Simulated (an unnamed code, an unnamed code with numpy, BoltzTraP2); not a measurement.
# Band extrema and thermoelectric coefficients of KNaBr2 (invented, CuAu-ordered zincblende type), part 3 of 4

Aim: where do the bands of KNaBr2 (invented, CuAu-ordered zincblende type) have their extrema, how heavy are electrons and holes, and what Seebeck coefficient follows?

unnamed code; DFT PBE, scalar-relativistic, plane waves, PAW.

So far, gap on the ground-state mesh (eV): step 2 (a first look on a coarse mesh) 4.23; step 3 (rough relaxation) 4.11; step 4 (relaxing the structure) 4.11; step 5 (tighter thresholds) 4.10; step 6 (bands over the whole zone) 4.10. The relaxed cell has a = 4.960, c = 7.031 Å (conventional setting).

### 9. Curvature at the band edges

Central differences along 13 directions give the curvature at each extremum. Two step lengths are used, which the caption names.

Contents of input.yaml:

```yaml
crystal:
  lattice:
    - [4.9596035585, 0.0, 0.0]
    - [0.0, 4.9596035585, 0.0]
    - [0.0, 0.0, 7.0313636095]
  atoms:
    - { symbol: Na, position: [0.0, 0.0, 0.0] }
    - { symbol: K, position: [0.5, 0.5, 0.5] }
    - { symbol: Br, position: [0.0, 0.5, 0.2140584013] }
    - { symbol: Br, position: [0.5, 0.0, 0.7859415987] }
kpoints:
  mp_grid: { grid: [6, 6, 4] }
hamiltonian:
  xc: pbe
scf:
  occupations: { method: gaussian, width: 0.01 }
  n_extra_bands: 10
output:
  eigenvalues: true
  eigenstates:
    kpoints:
      - [0.0, 0.0, 0.0]
      - [0.006314763, 0.0, 0.0]
      - [0.0, 0.006314763, 0.0]
      - [0.0, 0.0, 0.00895261]
      - [0.004465212, 0.004465212, 0.0]
      - [0.004465212, -0.004465212, 0.0]
      - [0.004465212, 0.0, 0.006330451]
      - [0.004465212, 0.0, -0.006330451]
      [... 151 more points cut here ...]
checkpoint:
  read: start.run
  write: ck
  compress: false
  write_wavefunctions: false
  write_every: 100000
```

Started as:

```console
$ dft run input.yaml --threads 2 --pin off --max-ram 5120MiB --backend cpu --events-out ev --progress --plain --runs-dir out
```

Numbers of over 12 decimals in the logs are rounded to 6 here.

Output:

```text
[...]
Crystal: 4 atoms, lattice volume = 172.955 Å³
Basis set: ecut = 420 eV, 3379 PW (Γ)
Bands: 26, of which v1, the nominal top of the filled ones, is band 16 counted from 1 (15 counted from 0)
Symmetry: 8 space group operations
[...]
k-points: 30 of 144 (time reversal used)
[...]
SCF iter   3: F=-8596.926265 eV  HF=-8596.926265 eV  |F-HF|=1.12e-8  |Δ(HF+E_count)|=   2.44e-8  Δρ=6.31e-7  dr2=1.12e-9  ethr=1.14e-11  ⟨swp⟩=1.0  Hψ=2080  notcnv=0
SCF 1 converged in 3 iterations: F = -8596.926265 eV  dr2 = 1.12e-9
[...]
SCF converged after 3 iterations
Free energy (F): -8596.926265 eV
[...]
Internal energy: -8596.926265 eV  (E = F + TS)
E sigma→0 (E₀):  -8596.926265 eV
Fermi energy:    1.102525 eV
[...]
--- Band table (eV; the first three rows and the last of 30) ---
  k-point 0: bands = [... 12 lower, -1.2350, -1.0061, -0.9638, -0.9638, 3.1530, 5.0381, 6.3606, 7.4325, ... 6 higher]
  k-point 1: bands = [... 12 lower, -1.2435, -1.1299, -0.9556, -0.9556, 3.5389, 5.0483, 6.3868, 7.1045, ... 6 higher]
  k-point 2: bands = [... 12 lower, -1.2516, -1.2516, -0.9480, -0.9480, 4.4358, 4.4407, 6.4555, 7.0512, ... 6 higher]
  k-point 29: bands = [... 12 lower, -1.3474, -1.2002, -1.1853, -1.1853, 5.5948, 5.5948, 6.0781, 7.4806, ... 6 higher]
```

Elapsed: 32 s, on 2 threads of Arm Neoverse V2, shared host; peak memory 0.58 GiB.

This step gave:

```
gap                             : 4.101 eV
least direct gap at the extrema : 4.117 eV
```

Principal masses from central differences at 0.008 and 0.03 1/Å; none where several bands meet, where no mass tensor could be fitted or where the gap at the point is too small for a parabola. Band extrema:

```
      band     point      k1      k2    k3  valleys in the zone  degeneracy  E - E_VBM (eV)  direct gap there (eV)  m1 (m_e)  m2 (m_e)  m3 (m_e)  DOS mass of one valley (m_e)  conductivity mass (m_e)  non-parabolicity (1/eV)
conduction         Γ       0       0     0                    1           1           4.101                  4.117     0.457     0.457     0.462                         0.459                    0.459                        -
   valence         Z       0       0  -0.5                    1           2               0                  5.384         -         -         -                             -                        -                        -
   valence  Γ-M 0.49  0.2451  0.2451     0                    4           1         -0.0061                  5.358        10      12.7      23.7                          14.5                     13.6                        -
```

Cartesian directions of the cell. Directional masses, by row:

```
      band     point  branch from the edge  offset from the edge (eV)  m along 100 (m_e)  m along 010 (m_e)  m along 001 (m_e)  m along 110 (m_e)  m along 101 (m_e)  m along 011 (m_e)  m along 111 (m_e)
conduction         Γ                     1                          0              0.457              0.457              0.462              0.457               0.46               0.46              0.459
   valence         Z                     1                          0               47.2               47.2               20.7               11.1               28.8               28.8                 13
   valence         Z                     2                          0               3.85               3.85               20.7               5.21               6.47               6.47               6.95
   valence  Γ-M 0.49                     1                          0               14.1               14.1               12.8               23.9               13.4               13.4               18.4
   valence  Γ-M 0.49                     2                     0.1027               22.2               22.2                  -               17.6               43.8               43.8               26.1
```

Band alignment, in eV, zero at the valence-band maximum:

```
                  energy (eV)
    conduction Γ         4.10
       valence Z         0.00
       valence Z         0.00
valence Γ-M 0.49        -0.01
valence Γ-M 0.49        -0.11
```

The refined gap is 4.101 eV, within a few meV of the value on the ground-state mesh.

### 10. Transport from the interpolated bands

The bands are interpolated by star functions and summed on a fine mesh. With rigid bands and one relaxation time τ, the Seebeck coefficient is free of τ and the conductivities scale with it.

This step: DFT PBE, scalar-relativistic, plane waves, PAW (unnamed code with numpy post-processing).

This step gave:

```
hole density-of-states mass at 300 K     : 39.3 m_e, all valleys
electron density-of-states mass at 300 K : 0.484 m_e, all valleys; rough where light
gap used                                 : 4.101 eV
```

Rigid bands, constant relaxation time; rows that the mesh does not resolve are left out; y agrees with x. Transport, by row, the first 40 of 48 rows:

```
T (K)  doping (cm^-3, + holes)  mu - E_VBM (eV)  S x (uV/K)  S z (uV/K)  sigma/tau x (1/(Ω m s))  sigma/tau z (1/(Ω m s))  kappa_e/tau x (W/(m K s))  kappa_e/tau z (W/(m K s))  S² sigma/tau x (W/(m K² s))  S² sigma/tau z (W/(m K² s))  R_H, B along z (cm³/C)  Lorenz number (1e-8 V²/K²)  conductivity mass (m_e)  minority/majority carriers  mean S with tau ~ 1/DOS (uV/K)
  300                 -1.00e21            4.788       -16.1       -18.8                  4.71e19                  4.57e19                    3.42e14                    3.37e14                      1.23e10                      1.61e10                -0.00624                        2.43                    0.604                    2.20e-80                            -9.6
  300                 -3.00e20            4.435       -31.4       -27.6                  1.62e19                  1.64e19                    1.16e14                    1.17e14                      1.59e10                      1.25e10                 -0.0208                        2.39                    0.521                    6.40e-74                           -13.7
  300                 -1.00e20            4.262       -62.4       -63.2                  5.79e18                  6.10e18                    3.95e13                    4.10e13                      2.25e10                      2.44e10                 -0.0624                        2.26                    0.478                    1.50e-70                           -40.1
  300                 -3.00e19            4.165      -126.1      -130.9                  1.78e18                  1.81e18                    1.09e13                    1.11e13                      2.84e10                      3.09e10                  -0.208                        2.04                    0.472                    2.20e-68                           -97.3
  300                 -1.00e19            4.116      -205.9      -212.3                  5.98e17                  5.88e17                    3.42e12                    3.42e12                      2.54e10                      2.65e10                  -0.624                        1.92                    0.474                    4.40e-67                          -170.9
  300                 -3.00e18            4.077        -304      -310.9                  1.80e17                  1.74e17                    9.94e11                    9.87e11                      1.66e10                      1.68e10                   -2.08                        1.86                    0.475                    6.50e-66                          -265.4
  300                 -1.00e18            4.047        -397      -404.1                  6.00e16                  5.78e16                    3.28e11                    3.25e11                       9.45e9                       9.43e9                   -6.24                        1.84                    0.476                    6.40e-65                          -357.1
  300                 -1.00e17            3.986      -594.6      -601.8                  6.00e15                  5.77e15                    3.26e10                    3.23e10                       2.12e9                       2.09e9                   -62.4                        1.83                    0.476                    6.70e-63                          -554.2
  300                  1.00e17           0.2852        1118        1112                  9.57e13                  8.95e13                     3.66e8                     2.67e8                       1.20e8                       1.11e8                   -18.1                        1.19                     30.1                    6.70e-63                               -
  300                  1.00e18           0.2257       919.8       913.9                  9.57e14                  8.95e14                     3.66e9                     2.67e9                       8.10e8                       7.47e8                   -1.81                        1.19                     30.1                    6.70e-65                             964
  300                  3.00e18           0.1973       825.1       819.2                  2.87e15                  2.68e15                    1.10e10                     8.02e9                       1.96e9                       1.80e9                  -0.604                        1.19                     30.1                    7.40e-66                           869.4
  300                  1.00e19           0.1662       721.4       715.4                  9.57e15                  8.95e15                    3.66e10                    2.68e10                       4.98e9                       4.58e9                  -0.182                        1.19                     30.1                    6.70e-67                           765.6
  300                  3.00e19           0.1377       626.7       620.7                  2.87e16                  2.68e16                    1.10e11                    8.03e10                      1.13e10                      1.03e10                 -0.0608                        1.19                     30.1                    7.40e-68                           670.9
  300                  1.00e20           0.1065       522.9       516.9                  9.57e16                  8.95e16                    3.66e11                    2.68e11                      2.62e10                      2.39e10                 -0.0186                        1.19                     30.1                    6.60e-69                             567
  300                  3.00e20           0.0776       428.2       421.8                  2.87e17                  2.68e17                    1.10e12                    8.08e11                      5.26e10                      4.78e10                 -0.0065                        1.19                     30.1                    7.30e-70                           471.8
  300                  1.00e21            0.045         324       316.6                  9.56e17                  8.96e17                    3.72e12                    2.74e12                      1.00e11                      8.99e10                -0.00227                        1.21                     30.1                    6.20e-71                           366.4
  600                 -1.00e21            4.785       -31.4       -37.2                  4.69e19                  4.60e19                    6.69e14                    6.73e14                      4.62e10                      6.37e10                -0.00625                         2.4                    0.605                    6.60e-40                           -18.2
  600                 -3.00e20            4.428       -62.5         -57                  1.60e19                  1.60e19                    2.21e14                    2.19e14                      6.24e10                      5.21e10                 -0.0208                        2.29                    0.528                    2.20e-36                           -31.5
  600                 -1.00e20            4.249      -115.3      -114.1                  5.69e18                  5.94e18                    7.13e13                    7.13e13                      7.56e10                      7.72e10                 -0.0625                        2.06                    0.488                    2.10e-34                           -79.9
  600                 -3.00e19            4.136      -199.5      -201.9                  1.75e18                  1.80e18                    2.01e13                    2.00e13                      6.96e10                      7.33e10                  -0.208                        1.89                    0.479                    6.20e-33                          -160.7
  600                 -1.00e19            4.064      -288.1      -291.8                  5.87e17                  5.97e17                    6.50e12                    6.46e12                      4.87e10                      5.08e10                  -0.625                        1.83                    0.477                    7.50e-32                          -247.3
  600                 -3.00e18            3.997      -389.7      -393.8                  1.76e17                  1.79e17                    1.93e12                    1.91e12                      2.68e10                      2.77e10                   -2.08                        1.81                    0.477                    9.20e-31                          -347.9
  600                 -1.00e18            3.938      -483.8        -488                  5.88e16                  5.95e16                    6.39e11                    6.34e11                      1.38e10                      1.42e10                   -6.25                         1.8                    0.477                    8.60e-30                          -441.7
  600                 -1.00e17            3.818      -681.9      -686.2                  5.88e15                  5.95e15                    6.38e10                    6.33e10                       2.74e9                       2.80e9                   -62.5                         1.8                    0.477                    8.70e-28                          -639.7
  600                  1.00e17           0.5969        1147        1128                  1.04e14                  8.76e13                     6.88e8                     4.31e8                       1.37e8                       1.11e8                   -15.4                        1.02                     28.6                    8.70e-28                               -
  600                  1.00e18           0.4778       948.4       929.6                  1.04e15                  8.76e14                     6.88e9                     4.31e9                       9.36e8                       7.57e8                   -1.54                        1.02                     28.6                    8.70e-30                           958.7
  600                  3.00e18            0.421       853.7       834.9                  3.12e15                  2.63e15                    2.06e10                    1.29e10                       2.27e9                       1.83e9                  -0.514                        1.02                     28.6                    9.70e-31                             864
  600                  1.00e19           0.3587         750       731.2                  1.04e16                  8.76e15                    6.88e10                    4.31e10                       5.85e9                       4.68e9                  -0.154                        1.02                     28.6                    8.70e-32                           760.2
  600                  3.00e19           0.3019       655.3       636.5                  3.12e16                  2.63e16                    2.07e11                    1.29e11                      1.34e10                      1.06e10                 -0.0514                        1.02                     28.6                    9.70e-33                           665.5
  600                  1.00e20           0.2394       551.4       532.6                  1.04e17                  8.76e16                    6.90e11                    4.32e11                      3.16e10                      2.48e10                 -0.0154                        1.02                     28.6                    8.70e-34                           561.6
  600                  3.00e20            0.182       456.5       437.5                  3.12e17                  2.63e17                    2.08e12                    1.30e12                      6.51e10                      5.03e10                -0.00513                        1.02                     28.6                    9.50e-35                           466.4
  600                  1.00e21           0.1176       351.7       332.4                  1.04e18                  8.74e17                    7.02e12                    4.40e12                      1.29e11                      9.66e10                -0.00152                        1.04                     28.5                    8.20e-36                           360.8
  900                 -1.00e21            4.779       -46.2       -53.5                  4.65e19                  4.62e19                    9.66e14                    9.89e14                      9.95e10                      1.32e11                -0.00625                        2.33                    0.607                    2.30e-26                           -25.9
  900                 -3.00e20            4.415       -91.4       -86.5                  1.58e19                  1.57e19                    3.11e14                    3.13e14                      1.32e11                      1.17e11                 -0.0209                         2.2                    0.537                    8.50e-24                           -51.8
  900                 -1.00e20            4.226      -156.8      -153.5                  5.57e18                  5.73e18                    1.00e14                    9.91e13                      1.37e11                      1.35e11                 -0.0626                        1.98                    0.501                    2.90e-22                          -113.2
  900                 -3.00e19            4.091      -248.3      -247.4                  1.71e18                  1.75e18                    2.89e13                    2.84e13                      1.05e11                      1.07e11                  -0.209                        1.85                    0.491                    5.60e-21                            -203
  900                 -1.00e19            3.993      -339.4      -339.3                  5.72e17                  5.86e17                    9.49e12                    9.29e12                      6.59e10                      6.75e10                  -0.625                        1.81                    0.488                    5.90e-20                          -293.2
  900                 -3.00e18            3.895      -441.8      -442.1                  1.72e17                  1.76e17                    2.83e12                    2.77e12                      3.36e10                      3.44e10                   -2.08                         1.8                    0.488                    6.90e-19                          -395.4
  900                 -1.00e18            3.809      -536.1      -536.5                  5.74e16                  5.87e16                    9.42e11                    9.20e11                      1.65e10                      1.69e10                   -6.25                         1.8                    0.487                    6.30e-18                          -489.6
  900                 -1.00e17             3.63      -734.4      -734.8                  5.74e15                  5.87e15                    9.41e10                    9.19e10                       3.10e9                       3.17e9                   -62.5                        1.79                    0.487                    6.40e-16                          -687.8
```

Mean of the diagonal. Seebeck coefficient against p-type doping:

```
p-type doping (cm^-3)  300 K (μV/K)  600 K (μV/K)  900 K (μV/K)
               1.0e17          1116          1141          1151
               1.0e18           918           942           953
               3.0e18           823           848           858
               1.0e19           719           744           754
               3.0e19           625           649           660
               1.0e20           521           545           556
               3.0e20           426           450           461
               1.0e21           322           345           356
```

[end of part 3 of 4]

[Launcher and loader lines and one remark on files are left out of these logs.]

[Logs are printed without paths, hosts, clocks, repeated set-up lines and the standing remarks that a program may print on its own settings, such as how far it seeks lower states.]

[Hosts, paths, dates, database ids (printed as entryN), source tags and the programs' standing remarks are cut or masked in the printed files.]
